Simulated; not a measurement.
**Relaxing HfO2, the end x = 0 of the polar orthorhombic (Pca2_1) HfO2 with Si on Hf sites line (96 atoms)**

Wanted: the relaxed structure of HfO2, the end x = 0 of the polar orthorhombic (Pca2_1) HfO2 with Si on Hf sites line (96 atoms) and its electronic structure.

Method: Kohn-Sham DFT, PBE, PAW (set soft_2), plane waves.

Report form: the programs' logs are mostly left out.

## (1) Starting point

The cell holds 96 atoms: 32 Hf and 64 O. Its edges and angles: a = 10.540 Å, b = 10.100 Å, c = 10.160 Å, α = 90.0°, β = 90.0°, γ = 90.0°. It derives from HfO2 (polar orthorhombic (Pca2_1) HfO2 with Si on Hf sites), repeated 2×2×2. Polar orthorhombic (Pca2_1) HfO2 with Si on Hf sites: 96 atoms, 0 of 32 Hf sites given to Si at random, cell and internal coordinates interpolated linearly between the end members (Vegard's rule); not relaxed, displaced by a Gaussian of 0.02 Å. Lattice constants are starting values near those of PBE.

Before any run, some limits are plain. The host structure and its lattice constant were typed by rule, without a check against the phase diagram. The levels lack spin–orbit coupling, which is large for the heavy elements here.

## (2) Single point at the start

A single point comes first, to see the forces before anything moves.

The input, input.yaml:

```yaml
crystal:
  lattice:
    - [10.54, 0.0, 0.0]
    - [0.0, 10.1, 0.0]
    - [0.0, 0.0, 10.16]
  atoms:
    - { symbol: Hf, position: [0.01858, 0.13129, 0.12896] }
    - { symbol: Hf, position: [0.48246, 0.36921, 0.37547] }
    - { symbol: Hf, position: [0.26881, 0.36599, 0.13063] }
    - { symbol: Hf, position: [0.23403, 0.1354, 0.37594] }
    - { symbol: O, position: [0.17939, 0.03024, 0.05523] }
    - { symbol: O, position: [0.31791, 0.46866, 0.30127] }
    - { symbol: O, position: [0.43008, 0.47015, 0.05083] }
    - { symbol: O, position: [0.07217, 0.03279, 0.30399] }
    - { symbol: O, position: [0.36521, 0.23065, 0.00426] }
    - { symbol: O, position: [0.13472, 0.26747, 0.25554] }
    - { symbol: O, position: [0.11219, 0.26721, 0.00315] }
    - { symbol: O, position: [0.3849, 0.23067, 0.25448] }
    - { symbol: Hf, position: [0.01338, 0.13296, 0.63327] }
    - { symbol: Hf, position: [0.48591, 0.36712, 0.87825] }
    - { symbol: Hf, position: [0.26408, 0.37085, 0.6301] }
    - { symbol: Hf, position: [0.23329, 0.13288, 0.88413] }
    - { symbol: O, position: [0.18023, 0.03222, 0.55359] }
    - { symbol: O, position: [0.31933, 0.46674, 0.80231] }
    - { symbol: O, position: [0.4296, 0.47016, 0.55465] }
    - { symbol: O, position: [0.07177, 0.03157, 0.80474] }
    - { symbol: O, position: [0.36207, 0.23448, 0.50551] }
    - { symbol: O, position: [0.13593, 0.26897, 0.75435] }
    - { symbol: O, position: [0.11565, 0.27101, 0.5088] }
    - { symbol: O, position: [0.38385, 0.22914, 0.75351] }
    - { symbol: Hf, position: [0.0158, 0.63423, 0.13062] }
    - { symbol: Hf, position: [0.48066, 0.86689, 0.38163] }
    - { symbol: Hf, position: [0.26594, 0.86901, 0.12956] }
    - { symbol: Hf, position: [0.23412, 0.63287, 0.38081] }
    - { symbol: O, position: [0.18038, 0.53124, 0.05168] }
    - { symbol: O, position: [0.32072, 0.96924, 0.30522] }
    - { symbol: O, position: [0.43227, 0.96937, 0.05226] }
    - { symbol: O, position: [0.06879, 0.53184, 0.30315] }
    - { symbol: O, position: [0.36285, 0.73209, 0.00328] }
    - { symbol: O, position: [0.13782, 0.76711, 0.25691] }
    - { symbol: O, position: [0.11427, 0.76918, 0.00234] }
    - { symbol: O, position: [0.38682, 0.73347, 0.25262] }
    - { symbol: Hf, position: [0.01499, 0.63256, 0.6273] }
    - { symbol: Hf, position: [0.4851, 0.86918, 0.87831] }
    - { symbol: Hf, position: [0.26617, 0.8649, 0.62992] }
    - { symbol: Hf, position: [0.23143, 0.63472, 0.8808] }
    - { symbol: O, position: [0.17995, 0.52947, 0.55551] }
    - { symbol: O, position: [0.32373, 0.96532, 0.80543] }
    - { symbol: O, position: [0.43309, 0.96967, 0.55064] }
    - { symbol: O, position: [0.07164, 0.53064, 0.80181] }
    - { symbol: O, position: [0.36117, 0.73309, 0.50606] }
    - { symbol: O, position: [0.13532, 0.76903, 0.75225] }
    - { symbol: O, position: [0.11502, 0.76809, 0.50413] }
    - { symbol: O, position: [0.38631, 0.73372, 0.75598] }
    - { symbol: Hf, position: [0.5165, 0.13277, 0.13015] }
    - { symbol: Hf, position: [0.98567, 0.36796, 0.38134] }
    - { symbol: Hf, position: [0.76491, 0.36268, 0.13204] }
    - { symbol: Hf, position: [0.73865, 0.13337, 0.3798] }
    - { symbol: O, position: [0.67974, 0.03076, 0.05303] }
    - { symbol: O, position: [0.81787, 0.46798, 0.30104] }
    - { symbol: O, position: [0.93047, 0.46841, 0.05397] }
    - { symbol: O, position: [0.56967, 0.03295, 0.30342] }
    - { symbol: O, position: [0.86766, 0.22824, 0.00323] }
    - { symbol: O, position: [0.63821, 0.27301, 0.25401] }
    - { symbol: O, position: [0.61358, 0.26755, 0.00712] }
    - { symbol: O, position: [0.88595, 0.23335, 0.25387] }
    - { symbol: Hf, position: [0.51309, 0.13312, 0.63099] }
    - { symbol: Hf, position: [0.98695, 0.36728, 0.87878] }
    - { symbol: Hf, position: [0.76657, 0.36798, 0.63055] }
    - { symbol: Hf, position: [0.73436, 0.1348, 0.88073] }
    - { symbol: O, position: [0.68361, 0.0332, 0.5543] }
    - { symbol: O, position: [0.81691, 0.47019, 0.80383] }
    - { symbol: O, position: [0.93154, 0.47107, 0.55221] }
    - { symbol: O, position: [0.57156, 0.02989, 0.80685] }
    - { symbol: O, position: [0.86097, 0.22851, 0.50125] }
    - { symbol: O, position: [0.63481, 0.26578, 0.75835] }
    - { symbol: O, position: [0.61288, 0.26534, 0.50669] }
    - { symbol: O, position: [0.88539, 0.22955, 0.75622] }
    - { symbol: Hf, position: [0.51668, 0.63164, 0.13277] }
    - { symbol: Hf, position: [0.98474, 0.8707, 0.38099] }
    - { symbol: Hf, position: [0.76846, 0.86772, 0.1276] }
    - { symbol: Hf, position: [0.73915, 0.63142, 0.37961] }
    - { symbol: O, position: [0.67867, 0.5306, 0.05348] }
    - { symbol: O, position: [0.82038, 0.97031, 0.30653] }
    [... 12 atom lines left out ...]
    - { symbol: O, position: [0.93159, 0.97206, 0.55449] }
    - { symbol: O, position: [0.57168, 0.52926, 0.80129] }
    - { symbol: O, position: [0.86077, 0.73444, 0.504] }
    - { symbol: O, position: [0.63916, 0.76645, 0.75364] }
    - { symbol: O, position: [0.61368, 0.76982, 0.50462] }
    - { symbol: O, position: [0.8869, 0.73203, 0.75485] }
kpoints:
  mp_grid: { grid: [2, 2, 2] }
hamiltonian:
  xc: pbe
scf:
  occupations: { method: fermi_dirac, width: 0.025 }
output:
  forces: true
```

Launch:

```sh
> dft run input.yaml --threads 11 --pin off --max-ram 102400MiB --backend cuda --events-out ev --progress --plain --runs-dir out
```

Wall time 3.7 s (1 × NVIDIA H100 80GB HBM3 with 11 threads of AMD EPYC 7R13 (Zen 3), shared host); peak memory 1.4 GiB; 12 s of CPU time.

That memory is the host's; the program planned up to 33.4 GiB on the GPU.

Read from the output:

```yaml
free_energy: -539569.9012 eV
free_energy_per_atom: -5620.5198 eV/atom
scf_cycles: 9
r_m_s_force_component: 0.462 eV/Å
longest_force: 1.761 eV/Å
fermi_energy: 16.93 eV
```

The r.m.s. force component of 0.46 eV/Å sets the starting point.

Neighbours are counted within 2.82 Å (O-Hf).

Length of the force by element and coordination:

```
element  coordination  atoms  mean length of the force (eV/Å)  spread  least  most
     Hf           all     32                             1.00   0.415  0.265  1.69
      O           all     64                            0.544   0.276  0.135  1.76
      O             3     32                            0.537   0.251  0.135  1.23
      O             4     32                            0.552   0.298  0.161  1.76
```

## (3) Cell and atoms relaxed

The cell is relaxed with the atoms, since the starting lattice needn't suit this functional.

input.yaml: that of step 2 with these lines changed.

```diff
@@ -15 +15,5 @@
   forces: true
+relax:
+  f_tol: 0.04
+  max_steps: 150
+  cell: {}
```

Wall time 18 s (1 × NVIDIA H100 80GB HBM3 with 11 threads); peak memory 1.6 GiB; 87 s of CPU time.

That memory is the host's; the program planned up to 34.1 GiB on the GPU.

The program notes that the band table was not solved further than the SCF left it.

Step by step:

```csv
step,energy less that of the first step (eV),largest force component (eV/Å),pressure (GPa),volume (Å³)
1,0.0000,1.5531,3.94,1081.57
2,-0.7590,0.7851,-0.93,1101.34
3,-1.1934,0.1085,0.04,1095.96
4,-1.2152,0.0094,-0.04,1095.01
5,-1.2175,0.0015,0.00,1094.60
6*,-1.2876,0.0019,0.11,1094.60
7,-1.2849,0.0017,0.00,1095.18
8*,-1.2865,0.0017,0.00,1095.18
```

Relaxation steps marked * repeat the geometry before them on a plane-wave basis chosen anew for their cell, so energy and pressure can jump there.

| cell as run | before | after | change |
| --- | --- | --- | --- |
| a (Å) | 10.540 | 10.588 | +0.5 % |
| b (Å) | 10.100 | 10.138 | +0.4 % |
| c (Å) | 10.160 | 10.203 | +0.4 % |
| volume (Å³/atom) | 11.27 | 11.41 | +1.3 % |

The atoms that moved most (Å, as changes of fractional coordinates times the final cell):

```csv
atom,dx,dy,dz,length
O92,-0.046,0.048,0.055,0.086
Hf85,0.065,-0.031,-0.025,0.076
O7,0.028,-0.038,0.059,0.076
O44,-0.046,0.034,0.049,0.075
O43,-0.004,-0.033,0.061,0.070
O42,-0.068,0.011,0.012,0.070
O90,-0.033,-0.032,0.052,0.069
O80,-0.015,0.064,0.021,0.069
```

The relaxation changed the energy by -13.4 meV/atom, and atoms moved by 0.047 Å r.m.s., 0.086 Å at most.

## (4) Structure statistics after relaxation

Bonds before and after, by the cutoffs listed below:

```csv
pair,bonds before,bonds after,mean before (Å),mean after (Å),spread before (Å),spread after (Å)
O-Hf,224,224,2.157,2.166,0.083,0.074
```

Density 10.2 g/cm³, 11.41 Å³ an atom.

Pair distribution functions g(r), in bins of 0.1 Å:

```
r (Å)  total   O-O   O-Hf  Hf-Hf
 1.95   0.00  0.00   0.00   0.00
 2.05   1.48  0.00   3.32   0.00
 2.15   5.30  0.00  11.90   0.00
 2.25   2.34  0.00   5.26   0.00
 2.35   0.00  0.00   0.00   0.00
 2.45   0.00  0.00   0.00   0.00
 2.55   1.86  4.19   0.00   0.00
 2.65   0.85  1.90   0.00   0.00
 2.75   0.81  1.83   0.00   0.00
 2.85   2.28  5.12   0.00   0.00
 2.95   0.00  0.00   0.00   0.00
 3.05   0.66  1.49   0.00   0.00
 3.15   0.60  1.35   0.00   0.00
 3.25   0.56  0.00   1.27   0.00
 3.35   0.53  1.20   0.00   0.00
 3.45   1.52  0.00   1.13   9.15
 3.55   1.91  2.16   1.07   4.26
 3.65   0.45  1.01   0.00   0.00
 3.75   1.30  0.00   0.98   7.75
 3.85   0.40  0.91   0.00   0.00
 3.95   1.17  1.75   0.00   3.54
 4.05   1.12  0.00   2.52   0.00
 4.15   1.41  0.80   2.36   0.00
 4.25   2.34  2.27   3.00   0.00
 4.35   0.32  0.00   0.71   0.00
 4.45   1.22  0.00   2.74   0.00
 4.55   0.58  0.65   0.65   0.00
 4.65   0.56  0.62   0.64   0.00
 4.75   0.53  0.00   1.19   0.00
 4.85   1.55  2.33   1.16   0.00
 4.95   0.24  0.00   0.55   0.00
 5.05   0.70  1.06   0.00   2.11
 5.15   1.83  2.57   1.02   2.07
 5.25   1.09  1.47   0.50   1.96
 5.35   1.06  2.38   0.00   0.00
 5.45   0.82  0.00   1.84   0.00
 5.55   0.39  0.00   0.88   0.00
 5.65   1.33  1.27   1.71   0.00
 5.75   1.82  2.05   2.06   0.00
 5.85   1.41  1.99   1.19   0.00
 5.95   0.00  0.00   0.00   0.00
 6.05   0.82  1.48   0.00   1.48
 6.15   1.28  0.71   1.08   4.33
 6.25   0.78  0.69   0.35   2.81
```

Bonds by pair of elements; cutoffs follow the first minimum of g(r), held within bounds set by covalent radii, and pairs that aren't listed don't count as bonded:

```csv
pair A-B,cutoff (Å),bonds,mean length (Å),spread (Å),shortest (Å),B about A,A about B
O-Hf,2.82,224,2.17,0.074,2.04,3.5,7
```

How many atoms have how many bonded neighbours:

| element | mean | 3 | 4 | 7 |
| --- | --- | --- | --- | --- |
| Hf | 7 | 0 | 0 | 32 |
| O | 3.5 | 32 | 32 | 0 |

Bond angles (no mean is given where the spread exceeds 20°):

```
  angle  count  mean (°)  spread (°)
 O-Hf-O    672         -           -
Hf-O-Hf    288       113        10.2
```

Bond length by coordination (bonds to H left out):

| element | coordination | atoms | mean bond length (Å) |
| --- | --- | --- | --- |
| O | 3 | 32 | 2.12 |
| O | 4 | 32 | 2.20 |

For some of the pairs, g(r) has its first main peak near 2.15 Å (O-Hf) and 3.49 Å (Hf-Hf). By these cutoffs all Hf atoms have 7 and 50 % of O atoms have 3 and as many 4 bonded neighbours. Bonds at O atoms with 3 neighbours average 2.12 Å, against 2.20 Å at those with 4.

## (5) Single point at the relaxed geometry

The electronic structure is read at the final geometry, in a run of its own.

The input, input.yaml:

```yaml
crystal:
  lattice:
    - [10.58783, 1.0e-05, 2.0e-05]
    - [1.0e-05, 10.1384, 3.0e-05]
    - [2.0e-05, 4.0e-05, 10.20251]
  atoms:
    - { symbol: Hf, position: [0.01635, 0.13334, 0.12825] }
    - { symbol: Hf, position: [0.48374, 0.36704, 0.37825] }
    - { symbol: Hf, position: [0.26634, 0.36704, 0.12825] }
    - { symbol: Hf, position: [0.23374, 0.13334, 0.37825] }
    [... 86 atom lines left out ...]
    - { symbol: O, position: [0.93275, 0.9664, 0.55664] }
    - { symbol: O, position: [0.56734, 0.53399, 0.80665] }
    - { symbol: O, position: [0.86463, 0.73159, 0.50333] }
    - { symbol: O, position: [0.63546, 0.7688, 0.75333] }
    - { symbol: O, position: [0.61463, 0.76879, 0.50333] }
    - { symbol: O, position: [0.88546, 0.7316, 0.75333] }
kpoints:
  mp_grid: { grid: [2, 2, 2] }
hamiltonian:
  xc: pbe
scf:
  occupations: { method: fermi_dirac, width: 0.025 }
output:
  forces: true
  stress: true
  populations: true
  dos:
    method: { smearing: { sigma: 0.08 } }
    de: 0.05
    projected: { site_lists: { Hf: [Hf], O: [O] } }
  eigenvalues: true
  write_density: true
  write_potential: true
  volumetric_format: npy
```

It took 7 s on 1 × NVIDIA H100 80GB HBM3 with 11 threads; peak memory 3.7 GiB; 26 s of CPU time.

That memory is the host's; the program planned up to 37.7 GiB on the GPU.

The program notes that the atoms just miss a symmetry operation.

The run gave:

- free energy: -539571.1877 eV
- free energy per atom: -5620.5332 eV/atom
- SCF cycles: 9
- pressure: 0.003452 GPa
- r.m.s. force component: 0.00076 eV/Å
- longest force: 0.00277 eV/Å
- Fermi energy: 16.66 eV
- gap (highest filled to lowest empty level): 4.408 eV
- spilling of the projection: 0.002492

Löwdin charges by element and coordination (they lack the spilled electrons, 0.032 e an atom on average):

```
element  coordination  atoms  mean charge (e)  spread   least    most
     Hf           all     32             1.44       0    1.44    1.45
      O           all     64           -0.675  0.0012  -0.676  -0.674
      O             3     32           -0.674       0  -0.674  -0.674
      O             4     32           -0.676       0  -0.676  -0.676
```

Density of states as counts of states in windows of 1 eV (from the Fermi level), total and the larger projections:

| from (eV) | to (eV) | total | O p | Hf d | Hf f |
| --- | --- | --- | --- | --- | --- |
| -18 | -13 | 0.0 | 0.0 | 0.0 | 0.0 |
| -13 | -12 | 448.0 | 1.4 | 0.2 | 445.8 |
| -12 | -8 | 0.0 | 0.0 | 0.0 | 0.0 |
| -8 | -7 | 17.4 | 12.0 | 3.9 | 0.1 |
| -7 | -6 | 77.1 | 54.5 | 18.6 | 0.2 |
| -6 | -5 | 72.8 | 55.9 | 12.6 | 0.3 |
| -5 | -4 | 71.8 | 59.5 | 9.1 | 0.3 |
| -4 | -3 | 90.0 | 79.6 | 7.3 | 0.4 |
| -3 | -2 | 54.9 | 51.4 | 2.3 | 0.2 |
| -2 | 2 | 0.0 | 0.0 | 0.0 | 0.0 |
| 2 | 3 | 50.2 | 5.0 | 43.0 | 0.0 |
| 3 | 4 | 70.5 | 8.7 | 56.6 | 0.0 |

Between -26 and -18 eV lie 128 more states.

The stored curve holds about 960 of the 1216 electrons; the rest, give or take the few that broadening carries across the Fermi level, lie in deeper levels below its range.

The levels nearest the highest filled one (over half full), pooled over k-points and spins:

```csv
level less the highest filled one (eV),occupation
-0.131,2
-0.131,2
-0.0727,2
-0.069,2
-0.0689,2
0,2
4.41,0
4.41,0
4.41,0
4.41,0
4.45,0
4.45,0
```

Electrostatic potential energy in the ac plane at fractional y = 0.034, with atoms of O within 0.2 Å of it. With pseudopotentials it is smooth inside the atoms' cores, unlike the true potential.

Values in eV, 13 rows by 16 columns, each cell a mean:
```
 19  19  16  12  13  17  19  19  19  19  16  12  13  17  19  19
 12   5  13   5   7  15  19  19  12   4  13   5   7  15  19  19
 -8 -22  11  13  11  11  19  19  -8 -22  11  13  11  11  19  19
 12  11  19  19  18  19  19  16  12  11  19  19  18  19  19  16
  4  12  15  15  19  19  17  10   4  12  15  15  19  19  17  10
 10  14 -14 -18  16  20  14   8  10  14 -14 -18  16  20  14   8
 18  19   8   4  16  19  19  17  18  19   8   4  16  19  19  17
 19  18  15   7   9  16  19  19  19  18  15   7   9  16  19  19
 -3 -15  11   8   8  11  19  19  -3 -16  11   8   8  11  19  19
  3  -7  16  17  16  16  19  18   3  -7  16  17  16  16  19  18
  9  14  18  19  19  19  18  13   9  14  19  19  19  19  18  13
  5  12   0  -3  18  19  16   8   5  12   0  -3  18  19  16   8
 15  16  -9 -13  16  20  16  12  15  17  -9 -14  16  20  16  12
```
Columns run along a (10.6 Å; values clipped at the 3rd and 97th percentile), rows up along c (10.2 Å). Atoms in or near the plane, at fractional coordinates: O at (0.18, 0.06), O at (0.07, 0.31), O at (0.18, 0.56), O at (0.07, 0.81), O at (0.68, 0.06), O at (0.57, 0.31), O at (0.68, 0.56), O at (0.57, 0.81).

Valence density in the ac plane at fractional y = 0.034, with atoms of O within 0.2 Å of it. It is the smooth field of the valence electrons, not physical close to the nuclei.

Values in e/Å³, 13 rows by 16 columns, each cell a mean:
```
0.1 0.1 0.3 0.4 0.2 0.1 0.1 0.1 0.1 0.1 0.3 0.4 0.2 0.1 0.1 0.1
0.9 1.4 0.4 0.5 0.6 0.4 0.1 0.1 0.9 1.4 0.4 0.5 0.6 0.4 0.1 0.1
2.9 5.1 0.9 0.2 0.8 1.0 0.2 0.2 2.9 5.1 0.8 0.2 0.8 1.0 0.2 0.2
0.6 0.8 0.2 0.1 0.2 0.2 0.1 0.1 0.6 0.8 0.2 0.1 0.2 0.2 0.1 0.1
0.5 0.3 0.5 0.6 0.2 0.1 0.2 0.4 0.5 0.3 0.5 0.6 0.2 0.1 0.2 0.4
0.4 0.4 3.7 4.4 0.5 0.2 0.8 1.1 0.4 0.4 3.7 4.4 0.5 0.2 0.8 1.1
0.1 0.2 1.2 1.4 0.3 0.1 0.3 0.4 0.1 0.2 1.2 1.4 0.3 0.1 0.3 0.4
0.2 0.3 0.2 0.4 0.3 0.2 0.1 0.1 0.2 0.3 0.2 0.4 0.3 0.2 0.1 0.1
2.3 4.1 0.8 0.4 0.8 0.9 0.2 0.2 2.3 4.1 0.7 0.4 0.8 0.9 0.2 0.2
1.7 2.8 0.5 0.1 0.4 0.6 0.2 0.2 1.7 2.9 0.5 0.1 0.4 0.6 0.2 0.2
0.4 0.2 0.2 0.1 0.1 0.1 0.1 0.2 0.4 0.2 0.2 0.1 0.1 0.1 0.1 0.2
0.6 0.4 2.0 2.4 0.3 0.1 0.5 0.8 0.6 0.4 2.0 2.4 0.3 0.1 0.5 0.8
0.2 0.3 3.1 3.7 0.4 0.1 0.6 0.8 0.2 0.3 3.1 3.7 0.5 0.1 0.6 0.8
```
Columns run along a (10.6 Å), rows up along c (10.2 Å). Atoms in or near the plane, at fractional coordinates: O at (0.18, 0.06), O at (0.07, 0.31), O at (0.18, 0.56), O at (0.07, 0.81), O at (0.68, 0.06), O at (0.57, 0.31), O at (0.68, 0.56), O at (0.57, 0.81).

Mean Löwdin charges: Hf +1.44, O -0.68 e. The largest share in the top eV of filled states is O p (94 % of the projected weight), and in the lowest eV of empty states Hf d (87 % of the projected weight).

Local excerpt of 10 atoms (numbers count through the whole input) about O96, picked at random; x, y, z are measured from there.

```
atom      x      y      z  distance (Å)  bonds  Löwdin charge (e)
 O96   0.00   0.00   0.00          0.00      4              -0.68
Hf37   1.39  -1.00  -1.28          2.13      7               1.44
Hf86   1.04   1.37   1.27          2.14      7               1.44
Hf87  -1.26   1.37  -1.28          2.26      7               1.45
Hf88  -1.61  -1.00   1.27          2.28      7               1.44
 O90  -0.72   2.38   0.54          2.55      3              -0.67
 O81  -0.22   0.00   2.55          2.56      4              -0.68
 O93  -0.22   0.00  -2.55          2.56      4              -0.68
 O94  -2.65   0.38   0.00          2.67      4              -0.68
 O46   2.65   0.38   0.00          2.67      4              -0.68
```

The column of bonds counts only the pairs O-Hf within 2.82 Å; other neighbours, such as metal atoms beside each other in a compound, aren't counted, and periodic images can show an atom twice.

## (6) K-mesh 2×3×3

Large cells are often run on few k-points; this run checks whether the reference had enough.

input.yaml: that of step 5 with these lines changed.

```diff
@@ -8,3 +8,3 @@
 kpoints:
-  mp_grid: { grid: [2, 2, 2] }
+  mp_grid: { grid: [2, 3, 3] }
 hamiltonian:
@@ -22,4 +22 @@
   eigenvalues: true
-  write_density: true
-  write_potential: true
-  volumetric_format: npy
```

Run time: 8.7 s. Hardware: 1 × NVIDIA H100 80GB HBM3 with 11 threads; peak memory 4.3 GiB; 44 s of CPU time.

That memory is the host's; the program planned up to 56.2 GiB on the GPU.

Geometry and reference: those of the single point at the relaxed geometry.

Forces differ from those of the single point at the relaxed geometry by 0.043 meV/Å r.m.s.; the gap by -0.040 eV.

## (7) Coarser k-mesh (Γ alone)

 Besides, the k-mesh goes from 2×2×2 to 1×1×1.

input.yaml: that of step 6 with these lines changed.

```diff
@@ -8,3 +8,3 @@
 kpoints:
-  mp_grid: { grid: [2, 3, 3] }
+  mp_grid: { grid: [1, 1, 1] }
 hamiltonian:
```

Run time: 2.6 s. Hardware: 1 × NVIDIA H100 80GB HBM3 with 11 threads; peak memory 1.2 GiB; 4.5 s of CPU time.

That memory is the host's; the program planned up to 4.6 GiB on the GPU.

Geometry and reference: those of the single point at the relaxed geometry.

Forces differ from those of the single point at the relaxed geometry by 9.0 meV/Å r.m.s.; the energy by +4.6 meV/atom, the pressure by +0.058 GPa and the gap by +0.065 eV.

(Part 1 of 2 ends here.)

[Logs are printed without paths, hosts, clocks, repeated set-up lines and the standing remarks that a program may print on its own settings, such as how far it seeks lower states.]

[Hosts, paths, dates, database ids (printed as entryN), source tags and the programs' standing remarks are cut or masked in the printed files.]
